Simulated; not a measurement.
# NaCSeN (built on the sites of a database entry of NaCNO), mode at q = (0, 0, 0.333) of 29.0i cm⁻¹, pattern of space group no. 1: energy from the parent against largest atomic shift, fitted and tested on a withheld row

System: NaCSeN (built on the sites of a database entry of NaCNO), mode at q = (0, 0, 0.333) of 29.0i cm⁻¹, pattern of space group no. 1, 3 Na, 3 C, 3 N and 3 Se in the cell. Cell as run: a = 4.213, b = 6.130, c = 11.145 Å, angles 74.9, 79.1, 69.9°, 12 atoms. From the study “What NaCSeN (built on the sites of a database entry of NaCNO) distorts into”.

Method: DFT PBEsol, scalar-relativistic, plane waves, PAW. Settings shared by all rows: cutoff 420 eV, 6×6×6 k-mesh. How so shallow a well moves with the k mesh was not tested. Each path keeps the symmetry of its pattern, so a lower phase may lie along a pattern not tried. The starting cell was built on a prototype and not taken from a measurement, so the phase need not exist.

Computed values, one withheld:

| largest atomic shift (Å) | energy from the parent (meV/atom) |
| --- | --- |
| 0 | 0.000 |
| 0.04 | -0.021 |
| 0.08 | ? |
| 0.14 | -0.148 |
| 0.22 | 0.032 |
| 0.32 | 1.577 |
| 0.45 | 8.198 |

Q: Choose a law, fit it, and give the withheld energy from the parent (largest atomic shift = 0.08 Å).

**Law.** Measured from the parent, where it is zero, the energy is expanded in even powers of the amplitude, as for a mode whose two signs are alike. In symbols, E = c2 u² + c4 u⁴ + c6 u⁶, with energy from the parent in meV/atom.

**Fit.** Least squares on 5 rows gives c2 = -13.273, c4 = 294.899 and c6 = -145.348.

| largest atomic shift (Å) | computed | fit | computed − fit |
| --- | --- | --- | --- |
| 0.04 | -0.021 | -0.0205 | -0.0005 |
| 0.14 | -0.148 | -0.1480 | 0.0000 |
| 0.22 | 0.032 | 0.0319 | 0.0001 |
| 0.32 | 1.577 | 1.5770 | 0.0000 |
| 0.45 | 8.198 | 8.1980 | 0.0000 |

The quadratic term is negative, so the parent is unstable along this mode; the fit's minimum lies at u = 0.151 Å, 0.151 meV/atom down.

**Prediction.** At largest atomic shift = 0.08 Å the law predicts -0.0729 meV/atom. The computed value is -0.073 meV/atom, within one unit of its last digit of the prediction. The row lies between fitted rows, so this is an interpolation. The miss is of the size of the rounding of the printed values.

Wall times in the study that this comes from, which may hold more runs than are used here (PBEsol, NaCSeN, k-mesh 6×6×6, cutoff 420 eV), all on 4 threads of Intel Xeon 6975P-C (Granite Rapids), shared host:

| run | atoms | q-mesh | runs | wall time |
| --- | --- | --- | --- | --- |
| SCF | 4 | – | 1 | 0.72 s |
| cell relaxation | 4 | – | 3 | 4.6 to 8.7 s each |
| DFPT phonons and Raman tensors | 4 | – | 1 | 1.8 min |
| DFPT phonons | 4 | 3×3×3 | 1 | 4.7 min |
| SCF | 12 | – | 7 | 9.8 to 17 s each |

[Hosts, paths, dates, database ids (printed as entryN), source tags and the programs' standing remarks are cut or masked in the printed files.]
